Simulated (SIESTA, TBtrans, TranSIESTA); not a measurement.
# Green-function transport: 5 layers of W in Cu(100), on the host's in-plane sites (relaxed at zero bias, lead layers held)

Which level of theory is enough for the transmission of 5 layers of W in Cu(100), on the host's in-plane sites (relaxed at zero bias, lead layers held)? The current runs along the third cell vector; the first and last atoms are layers of the leads.

Main program and level: SIESTA 5.4.2, TranSIESTA 5.4.2 and TBtrans 5.4.2; PBE, numerical atomic orbitals (DZP), PseudoDojo norm-conserving files converted to PSML; other levels are named step by step, in the first sound run; inputs show where later runs differ.

Most raw output is cut from this account.

In doubt: a PseudoDojo file used here is known to give poor structures and forces, which bears on pressures, cells, forces and phonons.

### 1. Starting point

The cell holds 18 atoms: 13 Cu and 5 W. Cell: a = 2.574 Å, b = 2.574 Å, c = 35.795 Å, α = 90.0°, β = 90.0°, γ = 90.0°. Regions: left electrode layer, 4 atoms (4 Cu); scattering region, 10 atoms (5 Cu and 5 W); right electrode layer, 4 atoms (4 Cu). The structure's axis is c.

### 2. Relaxation with the leads held

The cell was put together by a script, and a conductance hangs on how the channel binds, so the channel relaxes first, in a cell of fixed length. The input lists the atoms that are held; the electrode layers are among them, since they must match the electrode run.

File RELAX.fdf:

```
SystemLabel RELAX
NumberOfAtoms 18
NumberOfSpecies 2
%block ChemicalSpeciesLabel
  1 29 Cu
  2 74 W
%endblock ChemicalSpeciesLabel
LatticeConstant 1.0 Ang
%block LatticeVectors
  2.573869 0.000000 0.000000
  0.000000 2.573869 0.000000
  0.000000 0.000000 35.795246
%endblock LatticeVectors
AtomicCoordinatesFormat Ang
%block AtomicCoordinatesAndAtomicSpecies
  0.000000 0.000000 0.910000 1
  1.286934 1.286934 2.730000 1
  0.000000 0.000000 4.550000 1
  1.286934 1.286934 6.370000 1
  0.000000 0.000000 8.190000 1
  1.286934 1.286934 10.010000 1
  0.000000 0.000000 12.133525 2
  1.286934 1.286934 14.560574 2
  0.000000 0.000000 16.987623 2
  1.286934 1.286934 19.414672 2
  0.000000 0.000000 21.841722 2
  1.286934 1.286934 23.965246 1
  0.000000 0.000000 25.785246 1
  1.286934 1.286934 27.605246 1
  0.000000 0.000000 29.425246 1
  1.286934 1.286934 31.245246 1
  0.000000 0.000000 33.065246 1
  1.286934 1.286934 34.885246 1
%endblock AtomicCoordinatesAndAtomicSpecies
XC.Functional GGA
XC.Authors PBE
PAO.BasisSize DZP
PAO.EnergyShift 0.01 Ry
PAO.SplitNorm 0.15
Mesh.Cutoff 250 Ry
ElectronicTemperature 800 K
Spin non-polarized
MaxSCFIterations 70
SCF.MustConverge true
SCF.DM.Tolerance 0.001
SCF.H.Tolerance 0.01 eV
SCF.Mixer.Method Pulay
SCF.Mixer.Weight 0.05
SCF.Mixer.History 10
WriteMullikenPop 1
%block kgrid.MonkhorstPack
  6 0 0 0.0
  0 6 0 0.0
  0 0 2 0.0
%endblock kgrid.MonkhorstPack
Diag.ParallelOverK true
MD.TypeOfRun Broyden
MD.Steps 16
MD.MaxForceTol 0.08 eV/Ang
MD.MaxDispl 0.15 Ang
Geometry.Must.Converge false
WriteForces true
WriteMDXmol true
%block Geometry.Constraints
  atom [1 -- 4]
  atom [15 -- 18]
%endblock Geometry.Constraints
```

Run with:

```sh
$ OMP_NUM_THREADS=1 mpirun -n 4 siesta RELAX.fdf > relax.out
```

Run time: 4.1 min. Hardware: 4 MPI ranks of Arm Neoverse V2, shared host; peak memory 0.99 GiB.

The steps of the relaxation:

| step | energy less that of the first step (eV) |
| --- | --- |
| 1 | 0.0000 |
| 2 | -0.0039 |
| 3 | -0.0204 |
| 4 | -0.0233 |
| 5 | -0.0303 |

The atoms that moved most (Å):

| atom | dx | dy | dz | length |
| --- | --- | --- | --- | --- |
| Cu6 | 0.000 | 0.000 | 0.115 | 0.115 |
| Cu12 | 0.000 | 0.000 | -0.112 | 0.112 |
| W7 | 0.000 | 0.000 | 0.070 | 0.070 |
| W11 | 0.000 | 0.000 | -0.067 | 0.067 |
| Cu13 | 0.000 | 0.000 | -0.039 | 0.039 |
| Cu5 | 0.000 | 0.000 | 0.038 | 0.038 |
| W10 | 0.000 | 0.000 | -0.037 | 0.037 |
| W8 | 0.000 | 0.000 | 0.034 | 0.034 |

The relaxed structure:

```xyz
18
Lattice="2.5739 0.0000 0.0000 0.0000 2.5739 0.0000 0.0000 0.0000 35.7952" Properties=species:S:1:pos:R:3 pbc="T T T"
Cu    0.0000    0.0000    0.9100
Cu    1.2869    1.2869    2.7300
Cu    0.0000    0.0000    4.5500
Cu    1.2869    1.2869    6.3700
Cu    0.0000    0.0000    8.2276
Cu    1.2869    1.2869   10.1252
W     0.0000    0.0000   12.2040
W     1.2869    1.2869   14.5949
W     0.0000    0.0000   16.9863
W     1.2869    1.2869   19.3777
W     0.0000    0.0000   21.7751
Cu    1.2869    1.2869   23.8532
Cu    0.0000    0.0000   25.7463
Cu    1.2869    1.2869   27.6018
Cu    0.0000    0.0000   29.4252
Cu    1.2869    1.2869   31.2452
Cu    0.0000    0.0000   33.0652
Cu    1.2869    1.2869   34.8852
```

Numbers from this step:

- free energy: -77371.7427 eV
- Fermi energy: -1.624 eV
- orbitals: 342
- largest force component on a free atom: 0.07613 eV/Å
- geometry steps: 6

The path lists 5 of the run's 6 geometries; the energy of the last one is missing from the table. From the first geometry to the last the energy changes by -0.0384 eV.

### 3. The electrode

This step: PBE, numerical atomic orbitals (DZP), PseudoDojo norm-conserving files converted to PSML; periodic bulk run (SIESTA 5.4.2).

System of this step: principal layer of the lead. The structure is cubic, space group Fm-3m (No. 225). Conventional cell: a = 3.640 Å, b = 3.640 Å, c = 3.640 Å, α = 90.00°, β = 90.00°, γ = 90.00°. Cu has 12 Cu at 2.57 Å nearest.

The half-infinite leads enter through self-energies, which come from the Hamiltonian of one bulk principal layer. This run also gives the lead's Fermi level, to which the junction is matched.

File ELEC.fdf:

```
SystemLabel ELEC
NumberOfAtoms 4
NumberOfSpecies 2
%block ChemicalSpeciesLabel
  1 29 Cu
  2 74 W
%endblock ChemicalSpeciesLabel
LatticeConstant 1.0 Ang
%block LatticeVectors
  2.573869 0.000000 0.000000
  0.000000 2.573869 0.000000
  0.000000 0.000000 7.280000
%endblock LatticeVectors
AtomicCoordinatesFormat Ang
%block AtomicCoordinatesAndAtomicSpecies
  0.000000 0.000000 0.910000 1
  1.286934 1.286934 2.730000 1
  0.000000 0.000000 4.550000 1
  1.286934 1.286934 6.370000 1
%endblock AtomicCoordinatesAndAtomicSpecies
XC.Functional GGA
XC.Authors PBE
PAO.BasisSize DZP
PAO.EnergyShift 0.01 Ry
PAO.SplitNorm 0.15
Mesh.Cutoff 300 Ry
ElectronicTemperature 300 K
Spin non-polarized
MaxSCFIterations 200
SCF.MustConverge true
SCF.DM.Tolerance 0.0001
SCF.H.Tolerance 0.001 eV
SCF.Mixer.Method Pulay
SCF.Mixer.Weight 0.05
SCF.Mixer.History 10
WriteMullikenPop 1
%block kgrid.MonkhorstPack
  10 0 0 0.0
  0 10 0 0.0
  0 0 14 0.0
%endblock kgrid.MonkhorstPack
Diag.ParallelOverK true
TS.HS.Save true
TS.DE.Save true
```

Run with:

```sh
$ OMP_NUM_THREADS=1 mpirun -n 4 siesta ELEC.fdf > dzp.lead.out
```

Elapsed: 11 s, on 4 MPI ranks; peak memory 0.69 GiB.

This step gave:

| Property | Result |
| --- | --- |
| free energy | -20633.3220 eV |
| Fermi energy | -1.046 eV |
| orbitals | 76 |
| largest coupling past the next principal layer | 0 eV |

SIESTA lists orbital radii in bohr. The longest on the lead's atoms, 6.29 bohr, is 3.33 Å, so two such orbitals overlap up to 6.66 Å; the nearest atoms of layers two apart are 9.28 Å apart. The projectors of the pseudopotentials let the Hamiltonian reach a little farther than the overlap.

A principal layer may touch only the next one. The stored Hamiltonian has no element past the next layer.

### 4. The junction at zero bias

This step: PBE, numerical atomic orbitals (DZP), PseudoDojo norm-conserving files converted to PSML; open system by non-equilibrium Green functions (TranSIESTA 5.4.2).

System of this step: 5 layers of W in Cu(100), on the host's in-plane sites as built, then relaxed. The cell holds 18 atoms: 13 Cu and 5 W. Cell: a = 2.574 Å, b = 2.574 Å, c = 35.795 Å, α = 90.0°, β = 90.0°, γ = 90.0°. Regions: left electrode layer, 4 atoms (4 Cu); scattering region, 10 atoms (5 Cu and 5 W); right electrode layer, 4 atoms (4 Cu). The structure's axis is c.

Now the junction itself. A periodic cycle gives a start, then the density is found from Green functions with open boundaries, summed on a complex contour that starts below the deepest valence shell.

File DEV.fdf:

```
SystemLabel DEV
NumberOfAtoms 18
NumberOfSpecies 2
%block ChemicalSpeciesLabel
  1 29 Cu
  2 74 W
%endblock ChemicalSpeciesLabel
LatticeConstant 1.0 Ang
%block LatticeVectors
  2.573869 0.000000 0.000000
  0.000000 2.573869 0.000000
  0.000000 0.000000 35.795246
%endblock LatticeVectors
AtomicCoordinatesFormat Ang
%block AtomicCoordinatesAndAtomicSpecies
  0.000000 0.000000 0.910000 1
  1.286934 1.286934 2.730000 1
  0.000000 0.000000 4.550000 1
  1.286934 1.286934 6.370000 1
  -0.000001 -0.000001 8.227641 1
  1.286935 1.286935 10.125217 1
  -0.000000 -0.000000 12.203971 2
  1.286934 1.286934 14.594928 2
  -0.000000 -0.000000 16.986256 2
  1.286934 1.286934 19.377669 2
  -0.000001 -0.000001 21.775134 2
  1.286934 1.286934 23.853159 1
  -0.000000 -0.000001 25.746263 1
  1.286934 1.286934 27.601785 1
  0.000000 0.000000 29.425246 1
  1.286934 1.286934 31.245246 1
  0.000000 0.000000 33.065246 1
  1.286934 1.286934 34.885246 1
%endblock AtomicCoordinatesAndAtomicSpecies
XC.Functional GGA
XC.Authors PBE
PAO.BasisSize DZP
PAO.EnergyShift 0.01 Ry
PAO.SplitNorm 0.15
Mesh.Cutoff 300 Ry
ElectronicTemperature 300 K
Spin non-polarized
MaxSCFIterations 200
SCF.MustConverge true
SCF.DM.Tolerance 0.002
SCF.H.Tolerance 0.03 eV
TS.SCF.DM.Tolerance 0.0001
TS.SCF.H.Tolerance 2.205e-04 Ry
SCF.Mixer.Method Pulay
SCF.Mixer.Weight 0.05
SCF.Mixer.History 10
WriteMullikenPop 1
%block kgrid.MonkhorstPack
  10 0 0 0.0
  0 10 0 0.0
  0 0 2 0.0
%endblock kgrid.MonkhorstPack
%block TS.Elecs
  Left
  Right
%endblock TS.Elecs
%block TS.Elec.Left
  HS ELEC.TSHS
  DM-init bulk
  chemical-potential Left
  semi-inf-direction -A3
  electrode-position 1
  bulk true
  Eta 0.0001 eV
  Out-of-core true
  tbt.Out-of-core false
%endblock TS.Elec.Left
%block TS.Elec.Right
  HS ELEC.TSHS
  DM-init bulk
  chemical-potential Right
  semi-inf-direction +A3
  electrode-position end -1
  bulk true
  Eta 0.0001 eV
  Out-of-core true
  tbt.Out-of-core false
%endblock TS.Elec.Right
%block TS.ChemPots
  Left
  Right
%endblock TS.ChemPots
%block TS.ChemPot.Left
  mu V/2
  contour.eq
    begin
      C-Left
      T-Left
    end
%endblock TS.ChemPot.Left
%block TS.Contour.C-Left
  part circle
  from -130.0 eV + V/2 to -10 kT + V/2
  points 40
  method g-legendre
%endblock TS.Contour.C-Left
%block TS.Contour.T-Left
  part tail
  from prev to inf
  points 10
  method g-fermi
%endblock TS.Contour.T-Left
%block TS.ChemPot.Right
  mu -V/2
  contour.eq
    begin
      C-Right
      T-Right
    end
%endblock TS.ChemPot.Right
%block TS.Contour.C-Right
  part circle
  from -130.0 eV - V/2 to -10 kT - V/2
  points 40
  method g-legendre
%endblock TS.Contour.C-Right
%block TS.Contour.T-Right
  part tail
  from prev to inf
  points 10
  method g-fermi
%endblock TS.Contour.T-Right
TS.Elecs.Neglect.Principal true
TS.Contours.Eq.Pole 2.5 eV
%block TS.Contours.nEq
  neq
%endblock TS.Contours.nEq
%block TS.Contour.nEq.neq
  part line
  from -|V|/2 - 5 kT to |V|/2 + 5 kT
  delta 0.02 eV
  method mid-rule
%endblock TS.Contour.nEq.neq
Diag.ParallelOverK true
SaveElectrostaticPotential true
DM.UseSaveDM true
SolutionMethod transiesta
TS.Voltage 0 eV
TS.SCF.dQ.Converge false
TS.Contours.nEq.Eta 0.005 eV
```

Run with:

```sh
$ OMP_NUM_THREADS=1 mpirun -n 4 siesta DEV.fdf > dzp.scf0.out
```

It took 8.8 min on 4 MPI ranks; peak memory 1 GiB.

The run finished; it serves as a test, and its numbers are not taken as the result.

The cycle met its tolerances with 165 electrons missing, so this case is not a sound solution and its transmission is not used. The charge balance is the check that shows it.

### 5. The junction at zero bias, case periodic cell

This step: PBE, numerical atomic orbitals (DZP), PseudoDojo norm-conserving files converted to PSML; periodic run of the junction (SIESTA 5.4.2).

Changed here: periodic cell. A periodic run needs no contour and no self-energies in its cycle; at zero bias it agrees with the open one where the leads screen well.

Edit DEV.fdf of step 4 so:

```diff
@@ -44,6 +44,4 @@
 SCF.MustConverge true
-SCF.DM.Tolerance 0.002
-SCF.H.Tolerance 0.03 eV
-TS.SCF.DM.Tolerance 0.0001
-TS.SCF.H.Tolerance 2.205e-04 Ry
+SCF.DM.Tolerance 0.0001
+SCF.H.Tolerance 0.001 eV
 SCF.Mixer.Method Pulay
@@ -141,5 +139,3 @@
 DM.UseSaveDM true
-SolutionMethod transiesta
-TS.Voltage 0 eV
-TS.SCF.dQ.Converge false
-TS.Contours.nEq.Eta 0.005 eV
+SolutionMethod diagon
+TS.HS.Save true
```

Run with:

```sh
$ OMP_NUM_THREADS=1 mpirun -n 4 siesta DEV.fdf > periodic.scf0.out
```

The job ended after 3.3 min (4 MPI ranks; peak memory 1 GiB).

Counted from each run's Fermi level, the end layer's on-site energies lie 0.023 eV from those of the bulk electrode, a small step on average.

### 6. T(E) at 0 V

This step: PBE, numerical atomic orbitals (DZP), PseudoDojo norm-conserving files converted to PSML; Hamiltonian of the periodic cell between leads' self-energies (TBtrans 5.4.2).

With the Hamiltonian fixed, the transmission follows on an energy grid along the real axis; no further self-consistency is needed.

File TBT.fdf:

```
TS.Voltage 0 eV
TBT.HS DEV.TSHS
%block TBT.k
  20 0 0 0.0
  0 20 0 0.0
  0 0 1 0.0
%endblock TBT.k
%block TBT.Contour.line
  from -0.62 eV to 0.62 eV
  delta 0.04 eV
  method mid-rule
%endblock TBT.Contour.line
TBT.T.Bulk true
TBT.DOS.Gf true
TBT.T.Eig 0
TBT.Elecs.Eta 0.0001 eV
%include DEV.fdf
```

Run with:

```sh
$ OMP_NUM_THREADS=1 mpirun -n 4 tbtrans TBT.fdf > periodic.tbt0.out
```

Run time: 73 s. Hardware: 4 MPI ranks; peak memory 0.19 GiB.

This step gave:

* transmission at the Fermi level: 0.2495
* open channels of the lead: 0.8922
* conductance: 0.2498 G₀
* conductance per area: 2.92e14 S/m²

One spin. Table of transmission by energy, zero at the Fermi level:

| energy (eV) | transmission |
| --- | --- |
| -0.600 | 0.251 |
| -0.560 | 0.263 |
| -0.480 | 0.270 |
| -0.440 | 0.275 |
| -0.360 | 0.297 |
| -0.320 | 0.294 |
| -0.240 | 0.279 |
| -0.200 | 0.273 |
| -0.160 | 0.251 |
| -0.080 | 0.250 |
| -0.040 | 0.248 |
| 0.000 | 0.250 |
| 0.040 | 0.251 |
| 0.080 | 0.251 |
| 0.160 | 0.264 |
| 0.200 | 0.267 |
| 0.240 | 0.280 |
| 0.320 | 0.256 |
| 0.360 | 0.231 |
| 0.440 | 0.260 |
| 0.480 | 0.263 |
| 0.560 | 0.312 |
| 0.600 | 0.298 |

At the mean Fermi level; k in fractions of b1, b2. Transmission by k, the first 40 of 202 rows:

| k1 | k2 | weight | t |
| --- | --- | --- | --- |
| -0.45 | 0 | 0.005 | 0.7716 |
| -0.4 | 0 | 0.005 | 0.5917 |
| -0.35 | 0 | 0.005 | 0.02037 |
| -0.3 | 0 | 0.005 | 1.64e-4 |
| -0.25 | 0 | 0.005 | 1.02e-7 |
| -0.2 | 0 | 0.005 | 0.8311 |
| -0.15 | 0 | 0.005 | 0.6789 |
| -0.1 | 0 | 0.005 | 4.02e-5 |
| -0.05 | 0 | 0.005 | 0.03546 |
| 0 | 0 | 0.0025 | 0.0758 |
| 0.5 | 0 | 0.0025 | 2.16e-11 |
| -0.45 | 0.05 | 0.005 | 0.04748 |
| -0.4 | 0.05 | 0.005 | 0.1309 |
| -0.35 | 0.05 | 0.005 | 0.006173 |
| -0.3 | 0.05 | 0.005 | 1.55e-4 |
| -0.25 | 0.05 | 0.005 | 9.38e-4 |
| -0.2 | 0.05 | 0.005 | 0.68 |
| -0.15 | 0.05 | 0.005 | 0.8497 |
| -0.1 | 0.05 | 0.005 | 3.15e-8 |
| -0.05 | 0.05 | 0.005 | 0.01767 |
| 0 | 0.05 | 0.005 | 0.03546 |
| 0.05 | 0.05 | 0.005 | 0.01767 |
| 0.1 | 0.05 | 0.005 | 3.15e-8 |
| 0.15 | 0.05 | 0.005 | 0.8497 |
| 0.2 | 0.05 | 0.005 | 0.68 |
| 0.25 | 0.05 | 0.005 | 9.38e-4 |
| 0.3 | 0.05 | 0.005 | 1.55e-4 |
| 0.35 | 0.05 | 0.005 | 0.006173 |
| 0.4 | 0.05 | 0.005 | 0.1309 |
| 0.45 | 0.05 | 0.005 | 0.04748 |
| 0.5 | 0.05 | 0.005 | 9.91e-14 |
| -0.45 | 0.1 | 0.005 | 1.24e-4 |
| -0.4 | 0.1 | 0.005 | 0.00354 |
| -0.35 | 0.1 | 0.005 | 7.49e-4 |
| -0.3 | 0.1 | 0.005 | 6.44e-5 |
| -0.25 | 0.1 | 0.005 | 0.03088 |
| -0.2 | 0.1 | 0.005 | 0.09125 |
| -0.15 | 0.1 | 0.005 | 0.1083 |
| -0.1 | 0.1 | 0.005 | 3.24e-4 |
| -0.05 | 0.1 | 0.005 | 3.15e-8 |

Mulliken DOS an atom, one spin over height of the atomic layer and energy from the Fermi level.

Ten even steps from '_' (0.091 states/eV) to '@' (0.729 states/eV), each cell a mean:
```
##__----++----__....
@@__++++##++++__..__
@@__----------______
##__==--::::--______
++__::::::::::______
--__::::....--______
--__##--::--##..____
==__::......::______
==__..........______
++__..__..__..______
++__::..::..::______
**__::..::..::__....
**__::......::____..
**__--::--::--______
**__::......::______
**__::__..__::____..
**__::__..__::____..
**..++--..--++::..__
**::**--..==**--..__
++__::......::..____
++..::::..::--..____
**__::..__..::______
```
Columns: height of the atomic layer (Å) from 8.23 to 27.6 (not evenly spaced); rows upwards: energy from the Fermi level (eV) from -0.6 to 0.6.

One spin. Open channels of the lead against energy, zero at the Fermi level:

energy (eV), open channels of the lead and a bar from the least value:
```
   -0.600      0.832 
   -0.560      0.852 ####
   -0.480      0.862 ######
   -0.440      0.862 ######
   -0.360      0.882 ###########
   -0.320      0.882 ###########
   -0.240      0.882 ###########
   -0.200      0.852 ####
   -0.160      0.852 ####
   -0.080      0.892 #############
   -0.040      0.912 #################
    0.000      0.892 #############
    0.040      0.892 #############
    0.080      0.892 #############
    0.160      0.912 #################
    0.200      0.912 #################
    0.240      0.912 #################
    0.320      0.952 ##########################
    0.360      0.952 ##########################
    0.440      0.952 ##########################
    0.480      0.952 ##########################
    0.560      0.972 ##############################
    0.600      0.972 ##############################
```

One spin; device region. Table of density of states, device by energy, zero at the Fermi level; read off at these points:

energy (eV), density of states, device (states/eV) and a bar from the least value:
```
   -0.600       1.90 #
   -0.560       2.04 ###
   -0.520       2.51 #######
   -0.480       1.99 ##
   -0.440       1.83 #
   -0.400       5.12 ##############################
   -0.360       2.09 ###
   -0.320       2.07 ###
   -0.280       1.98 ##
   -0.240       1.95 ##
   -0.200       1.80 #
   -0.160       2.65 ########
   -0.120       2.10 ###
   -0.080       1.95 ##
   -0.040       2.04 ###
    0.000       2.23 ####
    0.040       1.80 #
    0.080       1.74 
    0.120       1.76 
    0.160       1.87 #
    0.200       1.85 #
    0.240       3.38 ###############
    0.280       2.22 ####
    0.320       1.97 ##
    0.360       2.09 ###
    0.400       2.52 #######
    0.440       2.73 #########
    0.480       2.77 #########
    0.520       2.98 ###########
    0.560       4.39 ########################
    0.600       2.15 ####
```

The conductance is 0.250 G0. The layers next to the electrodes carry up to 3.9 times the density of states of their neighbours, as a mean over the energy window, which a clean join to the bulk electrodes would not give, so these densities of states aren't the junction's own. In two junctions of this kind that were run again with their own Hamiltonian in the electrode layers, the excess vanished and the conductance moved by 4 and 5 % (one of them with a smaller broadening too); single k-points can move more. By hand: With G0 = 2e²/h = 77.48 µS, G = 0.250 × 77.48 µS = 19.4 µS, a resistance of 51.7 kΩ a cell. Per area that is a resistance of 0.00342 Ω µm², or 2.47 fΩ m² once the contact resistance of the lead's 0.8969 channels (thermal mean) is taken off.

### 7. Self-consistent junction, 0 V, case basis SZP, periodic cell

This step: PBE, numerical atomic orbitals (SZP), PseudoDojo norm-conserving files converted to PSML; periodic run of the junction (SIESTA 5.4.2).

Changed here: basis SZP, periodic cell. A smaller basis is cheaper as a rule and a larger one more complete; the conductance shows what that is worth. The electrode was run again at this level first.

Edit DEV.fdf of step 5 so:

```diff
@@ -36,3 +36,3 @@
 XC.Authors PBE
-PAO.BasisSize DZP
+PAO.BasisSize SZP
 PAO.EnergyShift 0.01 Ry
```

Run with:

```sh
$ OMP_NUM_THREADS=1 mpirun -n 4 siesta DEV.fdf > szp.scf0.out
```

It took 1.7 min on 4 MPI ranks; peak memory 0.88 GiB.

Counted from each run's Fermi level, the end layer's on-site energies lie 0.024 eV from those of the bulk electrode, a small step on average. The largest force on an atom between the electrode layers is 0.41 eV/Å.

### 8. Transmission at zero bias

This step: PBE, numerical atomic orbitals (SZP), PseudoDojo norm-conserving files converted to PSML; Hamiltonian of the periodic cell between leads' self-energies (TBtrans 5.4.2).

TBT.fdf is that of step 6.

Run with:

```sh
$ OMP_NUM_THREADS=1 mpirun -n 4 tbtrans TBT.fdf > szp.tbt0.out
```

It took 27 s on 4 MPI ranks; peak memory 0.19 GiB.

One spin. Table of transmission by energy, zero at the Fermi level:

| energy (eV) | transmission |
| --- | --- |
| -0.600 | 0.246 |
| -0.560 | 0.248 |
| -0.480 | 0.267 |
| -0.440 | 0.275 |
| -0.360 | 0.297 |
| -0.320 | 0.299 |
| -0.240 | 0.273 |
| -0.200 | 0.259 |
| -0.160 | 0.253 |
| -0.080 | 0.248 |
| -0.040 | 0.244 |
| 0.000 | 0.238 |
| 0.040 | 0.252 |
| 0.080 | 0.249 |
| 0.160 | 0.254 |
| 0.200 | 0.260 |
| 0.240 | 0.260 |
| 0.320 | 0.256 |
| 0.360 | 0.230 |
| 0.440 | 0.242 |
| 0.480 | 0.248 |
| 0.560 | 0.276 |
| 0.600 | 0.267 |

The conductance is 0.244 G0, 2.2 % under that of the case periodic cell. The layers next to the electrodes carry up to 4.4 times the density of states of their neighbours, as a mean over the energy window, which a clean join to the bulk electrodes would not give, so these densities of states aren't the junction's own. In two junctions of this kind that were run again with their own Hamiltonian in the electrode layers, the excess vanished and the conductance moved by 4 and 5 % (one of them with a smaller broadening too); single k-points can move more. Per area that is a resistance of 0.00350 Ω µm², or 2.56 fΩ m² once the contact resistance of the lead's 0.9071 channels (thermal mean) is taken off.

[end of part 1 of 2]

[Logs are printed without paths, hosts, clocks, repeated set-up lines and the standing remarks that a program may print on its own settings, such as how far it seeks lower states.]

[Hosts, paths, dates, database ids (printed as entryN), source tags and the programs' standing remarks are cut or masked in the printed files.]
